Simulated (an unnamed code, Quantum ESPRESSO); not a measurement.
## Equation of state of zinc blende AlAs

How stiff is zinc blende AlAs under hydrostatic load? Each row scales the relaxed cell evenly and relaxes the atoms. The phase is followed to these pressures whether or not it stays the stable one.

Calculated with Quantum ESPRESSO 7.5, PBEsol, GBRV 1.5 ultrasoft potentials, cutoff 680 eV, Fermi–Dirac smearing 0.02 eV, k-mesh 8×8×8, no spin polarisation, no spin-orbit coupling.

Reference cell, relaxed at zero pressure with PBEsol (F-43m): a = 4.0160 Å, b = 4.0160 Å, c = 4.0160 Å, α = 60.00°, β = 60.00°, γ = 60.00°.

```
atom       x       y       z
  As  0.7500  0.7500  0.7500
  Al  0.0000  0.0000  0.0000
```

```
V (Å³/atom)    V/V0  P (GPa)  E − E0 (meV/atom)
    21.5262  0.9400    5.105               20.9
    22.4422  0.9800    1.526                2.2
    23.3582  1.0200   −1.374                2.0
    23.8162  1.0400   −2.607                7.7
    24.2742  1.0600   −3.717               16.7
```

V0 = 22.9002 Å³ an atom, where the residual pressure P0 is −0.001 GPa. **Question.** Fit the Birch–Murnaghan law and give the pressure and the energy at V = 21.9842 Å³ an atom, a row left out above.

With the Eulerian strain f = ½[(V0/V)^(2/3) − 1] and F = (P − P0)/[3f(1 + 2f)^(5/2)], the third-order law is the line F = B0 + (3/2) B0 (B′ − 4) f.

| f | F (GPa) |
| --- | --- |
| 0.02106 | 72.91 |
| 0.00678 | 72.59 |
| −0.00656 | 72.14 |
| −0.01290 | 71.86 |
| −0.01905 | 71.65 |

A straight line through the 5 rows: the means are −0.002134 for f and 72.23 for F, Σ(Δx)² = 0.001039 and ΣΔxΔy = 0.03317, so the slope is 0.03317/0.001039 = 31.927 and the intercept 72.23 − (31.927)(−0.002134) = 72.298.

Hence B0 = 72.3 GPa and B′ = 4 + (31.9)/(1.5 × 72.3) = 4.29. For the withheld volume f = 0.01379, F = 72.74 GPa and P = 3.22 GPa. The run itself gives 3.22 GPa, so the estimate misses by 0.00 GPa, a rounding's worth.

Integrating the same law gives E − E0 = (9/2) B0 V0 f²[1 + (B′ − 4) f] + P0(V0 − V), with 1 GPa Å³ = 6.2415 meV: 8.9 meV an atom. The run itself gives 9.0 meV, so the estimate misses by 0.1 meV, a rounding's worth.

The same fit over all rows at other levels or in other programs gives B0 = 72 GPa with PBEsol (Quantum ESPRESSO, PseudoDojo), 76 GPa with LDA (Quantum ESPRESSO, GBRV) and 72 GPa with PBEsol (unnamed code).

Measured cost of this study's runs, whether or not they are used above (AlAs, 2 atoms), on shared hosts:

| program | run | level | k-mesh | cutoff | hardware | runs | wall time |
| --- | --- | --- | --- | --- | --- | --- | --- |
| unnamed code | cell relaxation | PBEsol | 9×9×9 | 600 eV | 8 threads of Arm Neoverse V2 | 1 | 2 s |
| unnamed code | relaxation of atoms and bands | PBEsol | 8×8×8 | 600 eV | 8 threads of Arm Neoverse V2 | 7 | 1.8 to 1.9 s each |

[Logs are printed without paths, hosts, clocks, repeated set-up lines and the standing remarks that a program may print on its own settings, such as how far it seeks lower states.]
